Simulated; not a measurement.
# Simulated STM of Mg(0001)-(√3×√3)R30°-Fe surface alloy, part 3 of 3

What would an STM show on Mg(0001)-(√3×√3)R30°-Fe surface alloy at several biases?

Plane-wave DFT, PBEsol, built-in PAW (the session's first sound run).

So far, work function, upper face (eV): step 2 (relaxing the slab) 3.87; step 3 (images and spectra) 3.83.

## (4) Varying the input

Level of this step: plane-wave DFT, PBEsol, built-in PAW; Tersoff-Hamann images.

A run with a changed input: it repeats the earlier run that gave the images with kpoints.mp_grid.grid from [12, 12, 1] to [3, 3, 1]; its output block differs too.

Contents of input.yaml:

```yaml
crystal:
  lattice:
    - [5.5598830923, 0.0, 0.0]
    - [2.7799415461, 4.815, 0.0]
    - [0.0, 0.0, 25.11956]
  atoms:
    - { symbol: Mg, position: [1.7e-09, 0.3333333317, 0.3383817232] }
    - { symbol: Mg, position: [0.3333333317, 0.6666666667, 0.3383817232] }
    - { symbol: Mg, position: [0.6666666667, 1.7e-09, 0.3383817232] }
    - { symbol: Mg, position: [0.0, 0.0, 0.4421462796] }
    - { symbol: Mg, position: [0.3333333333, 0.3333333333, 0.4421462796] }
    - { symbol: Mg, position: [0.6666666667, 0.6666666667, 0.4421462796] }
    - { symbol: Mg, position: [-0.0060385809, 0.3393719142, 0.5459329967] }
    - { symbol: Mg, position: [0.3393719142, 0.6666666667, 0.5459329967] }
    - { symbol: Mg, position: [0.6666666667, -0.0060385809, 0.5459329967] }
    - { symbol: Mg, position: [0.0, 0.0, 0.6452264398] }
    - { symbol: Mg, position: [0.3333333333, 0.3333333333, 0.6452264398] }
    - { symbol: Fe, position: [0.6666666667, 0.6666666667, 0.6288288768], spin: 3.0 }
magnetization:
  spin_polarized: true
kpoints:
  mp_grid: { grid: [3, 3, 1] }
hamiltonian:
  xc: pbesol
scf:
  occupations: { method: fermi_dirac, width: 0.05 }
  convergence: { dr2_threshold: 1.0e-09 }
  n_extra_bands: 25
efield:
  axis: 3
  dipole_correction: true
  ramp_position: 0.97
  ramp_width: 0.06
output:
  band_densities: [{ e_range: [-0.4, 0] }, { e_range: [0, 0.4] }]
  write_potential: true
  write_density: true
  volumetric_format: npy
```

Started as:

```sh
$ dft run input.yaml --threads 4 --pin off --max-ram 6144MiB --backend cpu --events-out ev --progress --plain --runs-dir out
```

Numbers of over 12 decimals in the logs are rounded to 6 here.

What it wrote:

```text
[...]
Crystal: 12 atoms, lattice volume = 672.472 Å³
Basis set: ecut = 420 eV, 13163 PW (Γ)
Bands: 88, of which v1, the nominal top of the filled ones, is band 63 counted from 1 (62 counted from 0)
Symmetry: 6 space group operations
k-points: 3 of 9 (time reversal used)
[...]
Starting moments: Σ|m| = 3 μB on 1 of 12 sites
[...]
SCF iter   1: F=—  HF=-25477.249099 eV  |F-HF|=—  |Δ(HF+E_count)|=         —  Δρ=1.18e-2 (↑7.35e-3 ↓1.18e-2)  dr2=1.39e1  dr2_m=6.15e-2  M=2.525 μB ∫|m|=3.114 μB  β_m=1.00  ethr=3.10e-3  p=0.000 e·Å  D=6.41e-7 V/Å  ΔV_dip=-0.00 eV  dr2_dipole=2.67e0  V_vac-E_F(+/−)=4.88/4.88 eV  ⟨swp⟩=10.5  Hψ=2732  notcnv=0  defer=5
[...]
SCF iter  17: F=-25477.260399 eV  HF=-25477.260399 eV  |F-HF|=3.64e-10  |Δ(HF+E_count)|=  5.46e-11  Δρ=1.54e-7 (↑2.09e-8 ↓1.54e-7)  dr2=3.54e-10  dr2_m=3.14e-11  M=3.465 μB ∫|m|=3.846 μB  ethr=1.00e-12  p=-0.015 e·Å  D=-3.94e-3 V/Å  ΔV_dip=0.10 eV  dr2_dipole=4.52e-11  V_vac-E_F(+/−)=3.89/3.80 eV  ⟨swp⟩=1.0  Hψ=1082  notcnv=0
SCF 1 converged in 17 iterations: F = -25477.260399 eV  dr2 = 3.54e-10
[...]
SCF converged after 17 iterations
Magnetization: 3.4651 μB (64.7326 up, 61.2674 down)
Absolute magnetization: 3.8468 μB (∫|ρ↑−ρ↓|, with the PAW one-centre terms)
[...]
Per-site moments (μB) at R_I (Å): [(0.026818, 1.319268), (0.026818, 1.319268), (0.026818, 1.319268), (0.022496, 1.319268), (0.022496, 1.319268), (0.044606, 1.311480), (0.00402836, 1.140724), (0.00402836, 1.140724), (0.00402836, 1.140724), (-0.028751, 1.285990), (-0.028751, 1.285990), (2.892142, 1.140724)]
Free energy (F): -25477.260399 eV
[...]
Internal energy: -25477.176837 eV  (E = F + TS)
E sigma→0 (E₀):  -25477.218618 eV
Entropy (-TS):   -0.083562 eV (-6.963 meV/atom)
Fermi energy:    0.124634 eV
Dipole field:    D = -0.003932 V/Å  (p = -0.014614 e·Å, saw-weighted, corrected)
Work function:   Φ+ = 3.8945 eV   Φ− = 3.7957 eV
[...]
--- Band table (eV; the first three rows and the last of 6) ---
  k-point 0 ↑: bands = [... 59 lower, -0.1303, -0.1143, -0.1143, -0.0633, -0.0633, 0.4890, 0.4965, 0.6716, ... 21 higher]
  k-point 1 ↑: bands = [... 59 lower, -1.4481, -1.4131, -1.2880, -0.6893, -0.5010, 0.0627, 0.4155, 0.6944, ... 21 higher]
  k-point 2 ↑: bands = [... 59 lower, -2.0625, -1.9155, -1.9155, -0.2405, -0.2341, -0.2341, 1.4055, 1.4326, ... 21 higher]
  k-point 2 ↓: bands = [... 59 lower, -0.4446, 0.0951, 0.0951, 0.4371, 0.4371, 0.6665, 1.6392, 1.6392, ... 21 higher]
--- Band densities, each state counted as filled ---
  window                                       electrons  max residual (eV)  cut levels
  e_range: [-0.4, 0]                 2.000000 + 1.444444             1.3e-6           0
  e_range: [0, 0.4]                  0.888889 + 2.777778             4.1e-6           0
```

Run time: 31 s. Hardware: 4 threads of Arm Neoverse N1, shared host; peak memory 1.6 GiB; 2 min of CPU time.

```csv
quantity,this run,earlier run,difference
"work function, upper face (eV)",3.895,3.828,0.066
"work function, lower face (eV)",3.796,3.792,0.0037
dipole along the normal (e·Å),-0.01461,-0.005379,-0.0092
total moment (μB),3.465,2.754,0.71
decay constant at -0.4 V (Å⁻¹),1.040,1.044,-0.0039
"corrugation at -0.4 V, setpoint from 2.5 Å (Å)",0.2037,0.2087,-0.0050
"corrugation at -0.4 V, setpoint from 2.5 Å, polarised tip (Å)",0.1844,0.1757,0.0087
decay constant at +0.4 V (Å⁻¹),1.069,1.015,0.054
"corrugation at +0.4 V, setpoint from 2.5 Å (Å)",0.3805,0.1764,0.20
```

What moves beyond 0.01 in its unit (for the dipole 0.5 % and 5e-5 e·Å, for corrugations under 0.1 Å a tenth of their size): dipole along the normal (-0.00924 e·Å), total moment (+0.712 μB), corrugation at +0.4 V, setpoint from 2.5 Å (+0.204 Å), work function, upper face (+0.0661 eV) and decay constant at +0.4 V (+0.0535 Å⁻¹).

The change shows in the results, which are not taken further.

## (5) The same run with other settings

Another changed input: it repeats the earlier run that gave the images with scf.mixing.preconditioner to none, scf.occupations.width from 0.05 removed and scf.occupations.method from fermi_dirac to tetrahedron_uncorrected; its output block differs too.

Edit input.yaml of step 4 so:

```diff
@@ -21,3 +21,3 @@
 kpoints:
-  mp_grid: { grid: [3, 3, 1] }
+  mp_grid: { grid: [12, 12, 1] }
 hamiltonian:
@@ -25,5 +25,6 @@
 scf:
-  occupations: { method: fermi_dirac, width: 0.05 }
+  occupations: { method: tetrahedron_uncorrected }
   convergence: { dr2_threshold: 1.0e-09 }
   n_extra_bands: 25
+  mixing: { preconditioner: none }
 efield:
```

What it wrote:

```text
[...]
Crystal: 12 atoms, lattice volume = 672.472 Å³
Basis set: ecut = 420 eV, 13163 PW (Γ)
Bands: 88, of which v1, the nominal top of the filled ones, is band 63 counted from 1 (62 counted from 0)
Symmetry: 6 space group operations
k-points: 19 of 144 (time reversal used)
[...]
Starting moments: Σ|m| = 3 μB on 1 of 12 sites
[...]
SCF iter   1: F=—  HF=-25483.362749 eV  |F-HF|=—  |Δ(HF+E_count)|=         —  Δρ=8.30e-2 (↑1.16e-2 ↓8.30e-2)  dr2=1.33e2  dr2_m=8.23e0  M=0.365 μB ∫|m|=0.538 μB  β_m=0.30  ethr=3.10e-3  p=0.000 e·Å  D=6.41e-7 V/Å  ΔV_dip=-0.00 eV  dr2_dipole=2.29e1  V_vac-E_F(+/−)=5.38/5.38 eV  ⟨swp⟩=10.6  Hψ=16375  notcnv=0  defer=230
[...]
SCF iter  14: F=—  HF=-25477.210239 eV  |F-HF|=—  |Δ(HF+E_count)|=   4.50e-3  Δρ=1.37e-3 (↑7.71e-4 ↓1.37e-3)  dr2=3.52e-2  dr2_m=6.03e-4  M=2.960 μB ∫|m|=3.511 μB  β_m=1.20  ethr=8.04e-6  p=-0.000 e·Å  D=-9.68e-5 V/Å  ΔV_dip=0.00 eV  dr2_dipole=5.66e-3  V_vac-E_F(+/−)=3.85/3.84 eV  ⟨swp⟩=1.9  Hψ=2843  notcnv=0  defer=692
[...]
spin-set hold released at iteration 14 (site moments contracting): the magnetisation degrees of freedom join the quasi-Newton model from the next iteration; the mixer history was flushed
SCF iter  15: F=—  HF=-25477.404719 eV  |F-HF|=—  |Δ(HF+E_count)|=   1.94e-1  Δρ=1.75e-2 (↑1.92e-3 ↓1.75e-2)  dr2=9.59e0  dr2_m=3.97e-1  M=3.509 μB ∫|m|=4.069 μB  β_m=1.20  ethr=8.04e-6  p=-0.062 e·Å  D=-1.67e-2 V/Å  ΔV_dip=0.42 eV  dr2_dipole=3.25e0  V_vac-E_F(+/−)=3.92/3.50 eV  ⟨swp⟩=6.6  Hψ=6472  notcnv=0  defer=697  κ⁻¹=1.0e0(r=1)
[...]
SCF iter  34: F=-25477.217724 eV  HF=-25477.217724 eV  |F-HF|=1.02e-10  |Δ(HF+E_count)|=   2.18e-9  Δρ=2.77e-7 (↑1.96e-7 ↓2.77e-7)  dr2=5.14e-10  dr2_m=3.31e-11  M=3.020 μB ∫|m|=3.556 μB  ethr=1.00e-12  p=-0.005 e·Å  D=-1.22e-3 V/Å  ΔV_dip=0.03 eV  dr2_dipole=1.06e-10  V_vac-E_F(+/−)=3.82/3.79 eV  ⟨swp⟩=12.0  Hψ=15887  notcnv=0
SCF 1 converged in 34 iterations: F = -25477.217724 eV  dr2 = 5.14e-10
[...]
this state was not tested for a lower state beside it, because the mixer in use, unlike msr1, does not test its closes by its own steps (another_mixer; see scf.mixing.algorithm and scf.lower_state_search)
SCF converged after 34 iterations
Magnetization: 3.0204 μB (64.5102 up, 61.4898 down)
Absolute magnetization: 3.5566 μB (∫|ρ↑−ρ↓|, with the PAW one-centre terms)
[...]
Per-site moments (μB) at R_I (Å): [(0.00878331, 1.319268), (0.00878331, 1.319268), (0.00878331, 1.319268), (0.00754148, 1.319268), (0.00754148, 1.319268), (0.020251, 1.311480), (-0.011010, 1.140724), (-0.011010, 1.140724), (-0.011010, 1.140724), (-0.031513, 1.285990), (-0.031513, 1.285990), (2.866971, 1.140724)]
Free energy (F): -25477.217724 eV
[...]
Internal energy: -25477.217712 eV  (E = F + TS)
E sigma→0 (E₀):  -25477.217724 eV
Entropy (-TS):   -0.000012 eV (-0.001 meV/atom)
Fermi energy:    0.157319 eV
Dipole field:    D = -0.001213 V/Å  (p = -0.004507 e·Å, saw-weighted, corrected)
Work function:   Φ+ = 3.8241 eV   Φ− = 3.7936 eV
[...]
--- Band table (eV; the first three rows and the last of 38) ---
  k-point 0 ↑: bands = [... 59 lower, -0.1189, -0.1154, -0.1154, -0.0674, -0.0674, 0.5245, 0.5352, 0.6909, ... 21 higher]
  k-point 1 ↑: bands = [... 59 lower, -0.5450, -0.5313, -0.2338, 0.1440, 0.3684, 0.4211, 0.4768, 0.8805, ... 21 higher]
  k-point 2 ↑: bands = [... 59 lower, -0.9171, -0.8802, -0.4289, -0.2025, 0.0304, 0.1753, 0.9315, 1.0815, ... 21 higher]
  k-point 18 ↓: bands = [... 59 lower, -0.4420, 0.0848, 0.0848, 0.4767, 0.4767, 0.6720, 1.6162, 1.6162, ... 21 higher]
--- Band densities, each state counted as filled ---
  window                                       electrons  max residual (eV)  cut levels
  e_range: [-0.4, 0]                 1.125000 + 1.881944             3.6e-6           0
  e_range: [0, 0.4]                  1.180556 + 2.381944             4.9e-6           0
```

Elapsed: 4.6 min, on 4 threads; peak memory 3.1 GiB.

This step gave:

- total moment: 3.020 μB
- work function, upper face: 3.824 eV
- work function, lower face: 3.794 eV
- dipole along the normal: -0.004507 e·Å
- decay constant at -0.4 V: 1.043 Å⁻¹
- decay constant at +0.4 V: 1.016 Å⁻¹
- step between the vacuum levels: 0.03046 eV

Tip height over the top atom over a1 and a2. Constant current at the density 5.472e-04 e/Å^3, sample bias -0.4 V.

Ten even steps from '0' (2.35 Å) to '9' (2.57 Å):
```
99998765544445667899
99998765433333456789
99998765432222345678
88998765421111224567
78888765421000012456
67888876432000001345
67888876532100001235
57788887643210001234
56789988754321001234
56789998765432112234
56789999876543322334
67789999987655444445
67889999998776555556
77889999999877666666
78889999999988777777
88888999999988888888
99888888888888888999
99988877777888889999
99988777666777889999
99998766555566778999
```
Columns: a1 from 0 to 0.95; rows upwards: a2 from 0 to 0.95.

Tip height over the top atom over a1 and a2. Constant current at the density 6.046e-04 e/Å^3, sample bias -0.4 V, tip polarisation 0.4 along the up spin.

Ten even steps from '_' (2.39 Å) to '@' (2.57 Å):
```
@@@@@@%%##**++==----------====++**##%%@@
@@@@@@%%##**++==--::::::::::--==++**##%%
%%@@@@%%##**++==::::........::--==++**##
##%%%%%%##**++==::....______..::::==++**
**##%%%%####++==--::..________....::==++
++**########**==--::..__________..::--==
++**########**++==::..____________..::--
==++**##%%####**++--::..__________..::--
==++**##%%%%%%##**==--::..________..::--
==++**##%%%%%%%%##++==--::..........::--
==++##%%%%@@@@%%%%##++==--::::..::::::--
++**##%%%%@@@@@@%%%%**++==----::::----==
++**##%%%%@@@@@@@@%%##**++++============
****##%%%%@@@@@@@@@@%%##****++++++++++++
########%%%%@@@@@@@@%%%%####************
########%%%%%%%%%%%%%%%%%%##############
%%%%%%##########%%%%%%%%######%%%%%%%%%%
@@@@%%%%####******############%%%%@@@@@@
@@@@@@%%##****++++++++******####%%@@@@@@
@@@@@@%%##**++++========++++**####%%@@@@
```
Columns: a1 from 0 to 0.95; rows upwards: a2 from 0 to 0.95.

Tip height over the top atom over a1 and a2. Constant current at the density 7.550e-04 e/Å^3, sample bias +0.4 V.

Values in Å, 12 rows by 16 columns, each cell a mean:
```
2.56 2.56 2.55 2.53 2.50 2.47 2.45 2.44 2.45 2.46 2.48 2.49 2.51 2.52 2.54 2.55
2.54 2.55 2.55 2.54 2.51 2.48 2.45 2.43 2.42 2.42 2.44 2.45 2.47 2.49 2.50 2.52
2.50 2.52 2.53 2.54 2.53 2.50 2.47 2.44 2.41 2.40 2.40 2.41 2.43 2.44 2.46 2.48
2.47 2.49 2.51 2.53 2.53 2.52 2.50 2.47 2.43 2.40 2.39 2.39 2.40 2.41 2.43 2.45
2.47 2.49 2.51 2.52 2.53 2.53 2.51 2.49 2.45 2.42 2.40 2.39 2.40 2.41 2.43 2.44
2.48 2.50 2.52 2.53 2.54 2.54 2.53 2.51 2.47 2.44 2.42 2.41 2.41 2.43 2.44 2.46
2.50 2.52 2.53 2.54 2.56 2.56 2.55 2.53 2.50 2.47 2.44 2.43 2.44 2.45 2.47 2.48
2.52 2.53 2.54 2.55 2.56 2.56 2.56 2.55 2.52 2.49 2.47 2.46 2.46 2.47 2.49 2.50
2.53 2.53 2.53 2.54 2.55 2.56 2.56 2.56 2.54 2.52 2.50 2.49 2.49 2.50 2.51 2.52
2.54 2.54 2.53 2.52 2.52 2.53 2.54 2.55 2.54 2.53 2.52 2.52 2.52 2.52 2.53 2.54
2.56 2.55 2.53 2.51 2.50 2.50 2.51 2.52 2.53 2.53 2.53 2.53 2.53 2.54 2.55 2.56
2.56 2.56 2.54 2.52 2.49 2.47 2.47 2.48 2.49 2.51 2.52 2.52 2.53 2.54 2.55 2.56
```
Columns: a1 from 0 to 0.95; rows upwards: a2 from 0 to 0.95.

Tip height over the top atom over a1 and a2. Constant current at the density 7.558e-04 e/Å^3, sample bias +0.4 V, tip polarisation 0.4 along the up spin.

Ten even steps from '_' (2.39 Å) to '@' (2.58 Å):
```
@@@@@@%%##++==--::::::--====++****##%%@@
@@@@@@%%##**==--::....::::----==++**##%%
%%%%%%%%##**++--::........::::--==++**##
**##%%%%##**++==::..________..::::--==++
++**########**==--::..________....::--==
==++**######**++--::..____________..::--
--++**######**++==--::____________....::
--==****######**++==::..__________....::
--++**####%%####**==--::..________..::::
==++**##%%%%%%%%##++==::....__....::::--
==++**##%%@@@@%%%%**++--::......::::--==
++**##%%%%@@@@@@%%##**++--::::::::----==
++**##%%%%@@@@@@@@%%##**==--------====++
****####%%@@@@@@@@@@%%##**++======++++**
########%%%%@@@@@@@@%%##****++++++******
############%%%%%%%%%%%%####******######
%%%%######**######%%%%############%%%%%%
@@%%%%##************############%%%%@@@@
@@@@%%##**++++==++++++******####%%%%@@@@
@@@@@@%%**++==------====++++**####%%@@@@
```
Columns: a1 from 0 to 0.95; rows upwards: a2 from 0 to 0.95.

```csv
quantity,this run,earlier run,difference
"work function, upper face (eV)",3.824,3.828,-0.0044
"work function, lower face (eV)",3.794,3.792,0.0015
dipole along the normal (e·Å),-0.004507,-0.005379,8.7e-4
total moment (μB),3.020,2.754,0.27
decay constant at -0.4 V (Å⁻¹),1.043,1.044,-5.6e-4
"corrugation at -0.4 V, setpoint from 2.5 Å (Å)",0.2157,0.2087,0.0070
"corrugation at -0.4 V, setpoint from 2.5 Å, polarised tip (Å)",0.1799,0.1757,0.0042
decay constant at +0.4 V (Å⁻¹),1.016,1.015,1.0e-3
"corrugation at +0.4 V, setpoint from 2.5 Å (Å)",0.1806,0.1764,0.0042
```

What moves beyond 0.01 in its unit (for the dipole 0.5 % and 5e-5 e·Å, for corrugations under 0.1 Å a tenth of their size): dipole along the normal (+0.000873 e·Å) and total moment (+0.267 μB).

## (6) Outcome

* work function: 3.83 eV
* filled states, sample bias -0.05 V, setpoint the mean density at 2.5 Å: corrugation 0.35 Å, highest over Mg
* filled states, sample bias -0.05 V, setpoint the mean density at 4 Å: corrugation 0.14 Å, highest over Mg
* filled states, sample bias -0.4 V, setpoint the mean density at 2.5 Å: corrugation 0.21 Å, highest over Mg
* filled states, sample bias -0.4 V, setpoint the mean density at 4 Å: corrugation 0.10 Å, highest over Mg
* filled states, sample bias -1.2 V, setpoint the mean density at 2.5 Å: corrugation 0.38 Å, highest over Mg
* filled states, sample bias -1.2 V, setpoint the mean density at 4 Å: corrugation 0.21 Å, highest over Mg
* empty states, sample bias +0.05 V, setpoint the mean density at 2.5 Å: corrugation 0.078 Å, highest over Mg
* empty states, sample bias +0.05 V, setpoint the mean density at 4 Å: corrugation 0.079 Å, highest over Fe
* empty states, sample bias +0.4 V, setpoint the mean density at 2.5 Å: corrugation 0.18 Å, highest over Mg
* empty states, sample bias +0.4 V, setpoint the mean density at 4 Å: corrugation 0.090 Å, highest over Mg
* empty states, sample bias +1.2 V, setpoint the mean density at 2.5 Å: corrugation 0.087 Å, highest over Mg
* empty states, sample bias +1.2 V, setpoint the mean density at 4 Å: corrugation 0.016 Å, highest over Fe

What this shows: The bright spots lie over Mg in the filled states and over Mg or, by bias and height, over Fe in the empty states, with corrugations from 0.016 to 0.38 Å. Between 3 and 5 Å the density falls as exp(−2κz) with κ from 0.99 to 1.07 Å⁻¹, so the current drops by a factor of 7.2 to 8.5 per ångström. A spin-polarised tip changes the corrugation; over all biases run the largest change is from 0.38 to 0.29 Å. Windows of 0.1 eV or less hold few states of the mesh, so their images are sensitive to sampling. The Tersoff-Hamann model takes an s-wave tip and leaves out forces between tip and sample. Images nearer than 3 Å are at the edge of what it can describe. The in-plane cell was held at the value typed in, not relaxed. The magnetic order is the one reached from the typed start; other orders were not compared.

[Logs are printed without paths, hosts, clocks, repeated set-up lines and the standing remarks that a program may print on its own settings, such as how far it seeks lower states.]

[Hosts, paths, dates, database ids (printed as entryN), source tags and the programs' standing remarks are cut or masked in the printed files.]
